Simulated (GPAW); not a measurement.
**1T-FeI2 monolayer: simulated STM images**

What would a tunnelling microscope show on 1T-FeI2 monolayer?

Main program and level: GPAW 26.7.0; GPAW, PAW setups; layer in a repeated cell with vacuum, relaxation of atoms and in-plane cell, in the first sound run; inputs show where later runs differ.

This is a report of a sequence of runs, with most program output left out.

### Step 1. Set-up

The cell holds 3 atoms: 2 I and 1 Fe. Its edges and angles: a = 3.708 Å, b = 3.708 Å, c = 17.171 Å, α = 90.0°, β = 90.0°, γ = 120.0°. Vacuum lies along c.

### Step 2. Relaxing the atoms

Forces are removed first; all later runs use this geometry.

run.py

```python
import json
import numpy as np
from ase import Atoms
from ase.filters import FrechetCellFilter
from ase.optimize import BFGS
from gpaw import GPAW, PW

slab = Atoms(
    ['I', 'Fe', 'I'],
    positions=[
        [1.85398, 1.07040, 7.00000],
        [0.00000, 0.00000, 8.58553],
        [-0.00000, 2.14079, 10.17105]],
    cell=[[3.70796, 0.0, 0.0], [-1.85398, 3.21119, 0.0], [0.0, 0.0, 17.1711]],
    pbc=[True, True, True],
    magmoms=[0.0, 4.0, 0.0])

slab.calc = GPAW(mode=PW(600), xc='PBE', kpts={'size': (9, 9, 1), 'gamma': True},
                 occupations={'name': 'fermi-dirac', 'width': 0.05}, nbands='160%',
                 convergence={'density': 1e-05}, maxiter=200,
                 symmetry={'tolerance': 1e-3}, txt='slab.txt')
result = {}
# The in-plane cell is free; stress needs a cell that repeats along all three vectors
path = []
opt = BFGS(FrechetCellFilter(slab, mask=[1, 1, 0, 0, 0, 1]), maxstep=0.2)
opt.attach(lambda: path.append((slab.get_potential_energy(), slab.positions.tolist(), slab.get_forces().tolist())))
result['relaxed'] = bool(opt.run(fmax=0.02, steps=45))
result['path'] = path
result['cell'] = slab.cell.tolist()
print('in-plane lattice', slab.cell.cellpar().round(4)[[0, 1, 5]])
energy = slab.get_potential_energy()
fermi = slab.calc.get_fermi_level()
v = slab.calc.get_electrostatic_potential().mean((0, 1)) - fermi
n = slab.calc.get_pseudo_density().mean((0, 1))
L = slab.cell[2, 2]
z = np.arange(len(v)) * L / len(v)
low, high = slab.positions[:, 2].min(), slab.positions[:, 2].max()
below, above = np.interp([low - 4.8, high + 4.8], z, v)
slopes = [np.interp(x, z, np.gradient(v, z)) for x in (low - 4.8, high + 4.8)]
eps = np.array([[slab.calc.get_eigenvalues(k, s) for k in range(len(slab.calc.get_ibz_k_points()))]
                for s in range(slab.calc.get_number_of_spins())]) - fermi
top, bottom = eps[eps < 0].max(), eps[eps > 0].min()
dipole = slab.get_dipole_moment()[2]
print(f'energy {energy:.4f} eV, Fermi level {fermi:.4f} eV, dipole {dipole:.5f} e A')
print(f'potential 4.8 A off the faces, from the Fermi level: lower {below:.4f} eV, upper {above:.4f} eV')
print(f'slope of the potential there: lower {slopes[0]:.5f}, upper {slopes[1]:.5f} eV/A')
print(f'nearest levels on the mesh: {top:.4f} and {bottom:.4f} eV')
print('magnetic moment', round(slab.get_magnetic_moment(), 3))
result.update(energy=energy, fermi=fermi, dipole=dipole, below=below, above=above, slopes=slopes, edges=[top, bottom],
              z=z.tolist(), v=v.tolist(), n=n.tolist(), positions=slab.positions.tolist(),
              forces=slab.get_forces(apply_constraint=False).tolist(), moments=slab.get_magnetic_moments().tolist())
json.dump(result, open('result.json', 'w'))
```

The run is started by

```console
$ OMP_NUM_THREADS=1 OPENBLAS_NUM_THREADS=1 python run.py
```

The job ended after 9 min (1 thread of INTEL XEON PLATINUM 8581C at 2.10GHz (Emerald Rapids), shared host; peak memory 0.67 GiB).

Numbers from this step:

* dipole along the normal: -5.30e-4 e·Å
* levels nearest the Fermi level on the mesh: -0.03025, 0.01025 eV from the Fermi level
* site moments: 0.1312, 3.312, 0.1312 μB
* sum of the site moments: 3.574 μB

Electrostatic potential energy of an electron (without an applied field's), less the Fermi level, planar mean against z:

| z (Å) | electrostatic potential energy of an electron (without an applied field's), less the Fermi level, planar mean (eV) |
| --- | --- |
| 0 | 4.94 |
| 1 | 4.94 |
| 2 | 4.94 |
| 3 | 4.94 |
| 4 | 4.93 |
| 5 | 4.77 |
| 6 | 1.77 |
| 7 | -15.7 |
| 8 | -2.95 |
| 9 | -4.27 |
| 10 | -13.9 |
| 11 | -0.169 |
| 12 | 4.67 |
| 13 | 4.93 |
| 14 | 4.94 |
| 15 | 4.94 |
| 16 | 4.94 |
| 17 | 4.94 |

The pseudo valence density, planar mean oscillates, so the rows of the table below give means over windows of 1.05 Å about each position, cut where the curve ends. Its maxima inside the range that stand out by 2 % of the span (Å: e/Å³): 6.5: 0.273, 7.5: 0.320, 8.6: 0.613, 9.6: 0.320, 10.7: 0.273. Its minima: 7.0: 0.140, 7.9: 0.280, 9.3: 0.280, 10.2: 0.140.

Table of pseudo valence density, planar mean by z; means over each step:

| z (Å) | pseudo valence density, planar mean (e/Å³) |
| --- | --- |
| 2.63 | 1.1e-5 |
| 3.68 | 2.4e-4 |
| 4.73 | 0.00534 |
| 5.78 | 0.0957 |
| 6.83 | 0.215 |
| 7.88 | 0.328 |
| 8.93 | 0.418 |
| 9.98 | 0.234 |
| 11.03 | 0.174 |
| 12.08 | 0.0160 |
| 13.13 | 7.2e-4 |
| 14.18 | 3.3e-5 |

Site moment by atom:

| atom | site moment (μB) |
| --- | --- |
| I1 | 0.13 |
| Fe2 | 3.31 |
| I3 | 0.13 |

The relaxation lowered the energy of the cell by 0.459 eV (energies extrapolated to zero smearing; the optimiser's log prints free energies). The largest force left on a free atom is 0.0014 eV/Å.

### Step 3. Plane waves, PBE

The work function is the vacuum plateau of the electrostatic potential less the Fermi level; a dipole layer lets the two faces have plateaus of their own.

This step: GPAW, PAW setups; slab in vacuum (GPAW 26.7.0).

The cell differs from the one that the last finished run ended in (c 17.171 → 17.228 Å).

run.py

```python
import json
import numpy as np
from ase import Atoms
from ase.dft.stm import STM
from gpaw import GPAW, PW

slab = Atoms(
    ['I', 'Fe', 'I'],
    positions=[
        [2.01620, 1.16406, 7.00000],
        [-0.00000, -0.00000, 8.61378],
        [0.00000, 2.32810, 10.22756]],
    cell=[[4.03239, -0.0, 0.0], [-2.0162, 3.49215, 0.0], [0.0, 0.0, 17.2276]],
    pbc=[True, True, False],
    magmoms=[0.0, 4.0, 0.0])

slab.calc = GPAW(mode=PW(400), xc='PBE', kpts={'size': (9, 9, 1), 'gamma': True},
                 occupations={'name': 'fermi-dirac', 'width': 0.05}, nbands='160%',
                 convergence={'density': 1e-05}, maxiter=200,
                 poissonsolver={'dipolelayer': 'xy'},
                 symmetry={'tolerance': 1e-3}, txt='slab.txt')
result = {}
energy = slab.get_potential_energy()
fermi = slab.calc.get_fermi_level()
v = slab.calc.get_electrostatic_potential().mean((0, 1)) - fermi
n = slab.calc.get_pseudo_density().mean((0, 1))
L = slab.cell[2, 2]
z = np.arange(len(v)) * L / len(v)
low, high = slab.positions[:, 2].min(), slab.positions[:, 2].max()
below, above = np.interp([low - 4.8, high + 4.8], z, v)
slopes = [np.interp(x, z, np.gradient(v, z)) for x in (low - 4.8, high + 4.8)]
eps = np.array([[slab.calc.get_eigenvalues(k, s) for k in range(len(slab.calc.get_ibz_k_points()))]
                for s in range(slab.calc.get_number_of_spins())]) - fermi
top, bottom = eps[eps < 0].max(), eps[eps > 0].min()
dipole = slab.get_dipole_moment()[2]
print(f'energy {energy:.4f} eV, Fermi level {fermi:.4f} eV, dipole {dipole:.5f} e A')
print(f'potential 4.8 A off the faces, from the Fermi level: lower {below:.4f} eV, upper {above:.4f} eV')
print(f'slope of the potential there: lower {slopes[0]:.5f}, upper {slopes[1]:.5f} eV/A')
print(f'nearest levels on the mesh: {top:.4f} and {bottom:.4f} eV')
print('magnetic moment', round(slab.get_magnetic_moment(), 3))
result.update(energy=energy, fermi=fermi, dipole=dipole, below=below, above=above, slopes=slopes, edges=[top, bottom],
              z=z.tolist(), v=v.tolist(), n=n.tolist(), positions=slab.positions.tolist(),
              forces=slab.get_forces(apply_constraint=False).tolist(), moments=slab.get_magnetic_moments().tolist())

# Images need the states of the whole zone, up to time reversal
slab.calc = slab.calc.fixed_density(symmetry={'point_group': False}, txt='states.txt', nbands='220%',
                                    convergence={'bands': 'CBM+0.8'})
stm = STM(slab)
result['stm'] = []
for bias in [-0.5, 0.5]:
    height = high + 4.0
    current = stm.get_averaged_current(bias, height)
    x, y, h = stm.scan(bias, current)
    i, f = divmod(height / L * stm.ldos.shape[2], 1)
    I = abs((1 - f) * stm.ldos[:, :, int(i)] + f * stm.ldos[:, :, int(i) + 1])
    print(f'bias {bias} V: mean current at 4.0 A {current:.4e}, corrugation {np.ptp(h):.4f} A')
    result['stm'].append(dict(bias=bias, current=current, h=(h - high).tolist(), I=I.tolist()))
json.dump(result, open('result.json', 'w'))
```

Run time: 90 s. Hardware: 1 thread; peak memory 0.49 GiB.

Numbers from this step:

- dipole along the normal: -4.32e-4 e·Å
- levels nearest the Fermi level on the mesh: -0.03021, 0.01017 eV from the Fermi level
- upper work function: 4.942 eV
- lower work function: 4.936 eV
- site moments: 0.1308, 3.310, 0.1308 μB
- corrugation -0.5: 0.3968 Å
- corrugation 0.5: 0.3587 Å
- sum of the site moments: 3.572 μB

Electrostatic potential energy of an electron (without an applied field's), less the Fermi level, planar mean against z:

| z (Å) | electrostatic potential energy of an electron (without an applied field's), less the Fermi level, planar mean (eV) |
| --- | --- |
| 0 | 4.94 |
| 1 | 4.94 |
| 2 | 4.94 |
| 3 | 4.94 |
| 4 | 4.93 |
| 5 | 4.78 |
| 6 | 2.01 |
| 7 | -15.8 |
| 8 | -2.86 |
| 9 | -4.59 |
| 10 | -13.3 |
| 11 | -0.572 |
| 12 | 4.64 |
| 13 | 4.93 |
| 14 | 4.94 |
| 15 | 4.94 |
| 16 | 4.94 |
| 17 | 4.94 |

The pseudo valence density, planar mean oscillates, so the rows of the table below give means over windows of 1.08 Å about each position, cut where the curve ends. Its maxima inside the range that stand out by 2 % of the span (Å: e/Å³): 6.5: 0.270, 7.5: 0.320, 8.6: 0.613, 9.7: 0.320, 10.8: 0.270. Its minima: 6.9: 0.151, 8.0: 0.280, 9.3: 0.280, 10.3: 0.151.

Table of pseudo valence density, planar mean by z; means over each step:

z (Å), pseudo valence density, planar mean (e/Å³) and a bar:
```
     2.70      0.000 
     3.78      0.000 
     4.86      0.008 #
     5.94      0.126 ##########
     7.02      0.225 ##################
     8.10      0.378 ##############################
     9.18      0.366 #############################
    10.26      0.222 ##################
    11.34      0.115 #########
    12.42      0.007 #
    13.50      0.000 
    14.58      0.000
```

Tip height over the top atom over a1 and a2. Sample bias -0.5 V, constant current at the mean current 4.0 Å over the top atom.

Ten even steps from '0' (3.77 Å) to '9' (4.17 Å):
```
11013577799777531011
10234577898775432011
01345678998765431000
13455889998855431111
45568999999865543223
67778999998777643334
77789999998777643346
77899999998776544456
79999999999765544556
99888988899655555556
77778877776555665556
77765677765556765556
77555577655567765556
65444566555677765556
43333444445666654444
11211333445555544333
00001233455555543321
11101234555555543210
11101346666666643101
11101467779777641011
```
Columns: a1 from 0 to 0.95; rows upwards: a2 from 0 to 0.95.

Local density of states summed over the bias window over a1 and a2. Sample bias -0.5 V, constant height 4.0 Å over the top atom.

Values in units of 1e-7 arbitrary, 12 rows by 16 columns, each cell a mean:
```
1.7 2.1 2.1 2.3 2.9 3.3 3.4 3.4 3.4 3.3 3.2 2.7 2.2 2.1 2.0 1.6
2.0 2.2 2.2 2.5 3.2 3.6 3.8 3.9 3.7 3.3 2.7 2.3 2.1 2.1 1.9 1.8
2.4 2.6 2.7 3.1 3.9 4.4 4.5 4.4 3.9 3.3 2.8 2.6 2.4 2.1 1.9 2.0
3.1 3.3 3.5 4.0 4.6 4.9 4.9 4.4 3.8 3.4 3.2 3.0 2.4 1.9 2.0 2.6
3.2 3.4 3.7 4.2 4.7 4.7 4.4 3.9 3.5 3.2 3.1 2.8 2.3 2.2 2.5 2.9
3.2 3.4 3.7 4.0 4.1 4.1 3.8 3.4 3.2 3.0 2.8 2.7 2.7 2.7 2.8 2.9
3.1 3.3 3.3 3.2 3.3 3.4 3.3 3.1 2.9 2.8 2.9 3.1 3.0 2.8 2.8 2.9
3.2 3.0 2.6 2.5 2.9 3.2 3.1 2.9 2.8 3.0 3.2 3.3 3.1 2.8 2.8 3.0
2.7 2.4 2.2 2.3 2.6 2.7 2.5 2.5 2.8 3.1 3.2 3.1 2.8 2.5 2.5 2.7
2.1 2.1 2.1 2.0 2.0 1.9 2.0 2.5 2.8 2.8 2.8 2.8 2.3 1.9 1.9 2.1
1.8 1.9 1.8 1.9 2.0 2.2 2.6 2.8 2.8 2.8 2.9 2.8 2.3 2.0 1.9 1.8
1.4 1.6 1.9 2.0 2.5 3.0 3.1 3.1 3.1 3.1 3.1 3.0 2.5 2.1 1.9 1.6
```
Columns: a1 from 0 to 0.95; rows upwards: a2 from 0 to 0.95.

Tip height over the top atom over a1 and a2. Sample bias 0.5 V, constant current at the mean current 4.0 Å over the top atom.

Ten even steps from '_' (3.85 Å) to '@' (4.21 Å):
```
______..::----++########++----::..______
____..::----==**######**==----::..______
__..::----==**##%%%%##**==----::..______
::::----==**##%%%%%%##**==----::::......
------==**##%%@@@@%%##**==------::....::
----==**##%%@@@@@@%%##**==----::::..::::
==++**##%%@@@@@@@@%%##**++==--::::::::--
**####%%%%@@@@@@%%%%####**==--::::::--==
**####%%%%%%%%%%%%####**++----::::----++
++##################++====----------====
**##************##**==----------------==
**++==========++**++==--------------==++
==------------====--------====--------==
--------------------------==------------
--::::::::--::::::::------------::::::::
::......::::::::::::----------::::::::::
________......::::------------::::......
________....::::----==--==----::::....__
________..::::--==++====++==--::::..____
________::----==****++****==----::______
```
Columns: a1 from 0 to 0.95; rows upwards: a2 from 0 to 0.95.

Local density of states summed over the bias window over a1 and a2. Sample bias 0.5 V, constant height 4.0 Å over the top atom.

Values in units of 1e-6 arbitrary, 12 rows by 16 columns, each cell a mean:
```
0.7 0.7 0.7 0.8 0.8 0.9 1.0 1.0 1.0 1.0 0.9 0.8 0.8 0.7 0.7 0.7
0.7 0.8 0.8 0.8 1.0 1.1 1.1 1.1 1.1 1.0 0.9 0.8 0.8 0.7 0.7 0.7
0.8 0.8 0.9 1.0 1.2 1.2 1.3 1.2 1.2 1.0 0.9 0.8 0.8 0.7 0.7 0.7
0.9 0.9 1.0 1.2 1.3 1.3 1.3 1.2 1.1 1.0 0.9 0.9 0.7 0.7 0.7 0.8
1.0 1.0 1.1 1.2 1.3 1.3 1.3 1.2 1.1 1.0 0.9 0.9 0.7 0.7 0.8 0.9
1.0 1.0 1.1 1.2 1.2 1.2 1.1 1.0 1.0 0.9 0.9 0.8 0.8 0.8 0.9 0.9
1.0 1.0 1.0 1.0 1.0 1.0 1.0 1.0 0.9 0.9 0.9 0.9 0.9 0.9 0.9 0.9
0.9 0.9 0.8 0.8 0.8 0.9 0.9 0.9 0.9 0.9 0.9 0.9 0.9 0.8 0.9 0.9
0.8 0.8 0.8 0.8 0.8 0.8 0.8 0.8 0.8 0.9 0.9 0.9 0.8 0.8 0.8 0.8
0.7 0.7 0.7 0.7 0.7 0.7 0.7 0.8 0.8 0.9 0.9 0.8 0.7 0.7 0.7 0.7
0.7 0.7 0.7 0.7 0.7 0.7 0.8 0.9 0.9 0.9 0.9 0.8 0.7 0.7 0.7 0.7
0.7 0.7 0.7 0.7 0.8 0.9 0.9 1.0 0.9 1.0 0.9 0.9 0.8 0.7 0.7 0.7
```
Columns: a1 from 0 to 0.95; rows upwards: a2 from 0 to 0.95.

The potential is flat to 1.8e-4 eV/Å where it is read, so the vacuum is wide enough.

### Step 4. A changed run

One more run, with changed settings.

run.py: that of step 3 with these lines changed.

```diff
@@ -3,3 +3,2 @@
 from ase import Atoms
-from ase.dft.stm import STM
 from gpaw import GPAW, PW
@@ -17,4 +16,4 @@
 slab.calc = GPAW(mode=PW(400), xc='PBE', kpts={'size': (9, 9, 1), 'gamma': True},
-                 occupations={'name': 'fermi-dirac', 'width': 0.05}, nbands='160%',
-                 convergence={'density': 1e-05}, maxiter=200,
+                 occupations={'name': 'fermi-dirac', 'width': 1.0}, nbands='160%',
+                 convergence={'density': 1e-05}, maxiter=75,
                  poissonsolver={'dipolelayer': 'xy'},
@@ -43,16 +42,2 @@
               forces=slab.get_forces(apply_constraint=False).tolist(), moments=slab.get_magnetic_moments().tolist())
-
-# Images need the states of the whole zone, up to time reversal
-slab.calc = slab.calc.fixed_density(symmetry={'point_group': False}, txt='states.txt', nbands='220%',
-                                    convergence={'bands': 'CBM+0.8'})
-stm = STM(slab)
-result['stm'] = []
-for bias in [-0.5, 0.5]:
-    height = high + 4.0
-    current = stm.get_averaged_current(bias, height)
-    x, y, h = stm.scan(bias, current)
-    i, f = divmod(height / L * stm.ldos.shape[2], 1)
-    I = abs((1 - f) * stm.ldos[:, :, int(i)] + f * stm.ldos[:, :, int(i) + 1])
-    print(f'bias {bias} V: mean current at 4.0 A {current:.4e}, corrugation {np.ptp(h):.4f} A')
-    result['stm'].append(dict(bias=bias, current=current, h=(h - high).tolist(), I=I.tolist()))
 json.dump(result, open('result.json', 'w'))
```

Wall time 32 s (1 thread); peak memory 0.25 GiB.

The run finished. A setting was moved off its sound value on purpose, so it serves as a test and not as the result.

The fault put into the input: a smearing of electronvolts (width = 1.0).

The two runs compared:

| quantity | this run | sound run | difference |
| --- | --- | --- | --- |
| sum of the site moments (μB) | 1.386e-5 | 3.5715 | -3.57 |

The two runs differ clearly in the sum of the site moments: 1.4e-5 μB against 3.57 μB.

### Step 5. Outcome

```json
{
 "work function, upper and lower face": "4.942 and 4.936 eV",
 "dipole along the normal": "-4.3e-4 e Å",
 "corrugation at -0.5 V": "0.397 Å",
 "corrugation at 0.5 V": "0.359 Å"
}
```

What this shows: The tip height varies by 0.36 to 0.40 Å over the cell, much the same at every bias tried. Negative sample bias images filled states, positive bias empty ones. The images are of Tersoff-Hamann type: an s-wave tip, no tip-sample forces, heights closer than in a microscope. The starting lattice was a guess from atomic radii; the relaxation moved it by 9 %. The small printed dipole stands for a step of 5.5 meV from the lower to the upper face, and the probes find 6.3 meV; values this small are near the numerical noise of both. One magnetic start was tried; another order may lie lower. The layer's cell and atoms come from the relaxation; spin-orbit coupling and temperature are left out.

[Logs are printed without paths, hosts, clocks, repeated set-up lines and the standing remarks that a program may print on its own settings, such as how far it seeks lower states.]

[Hosts, paths, dates, database ids (printed as entryN), source tags and the programs' standing remarks are cut or masked in the printed files.]
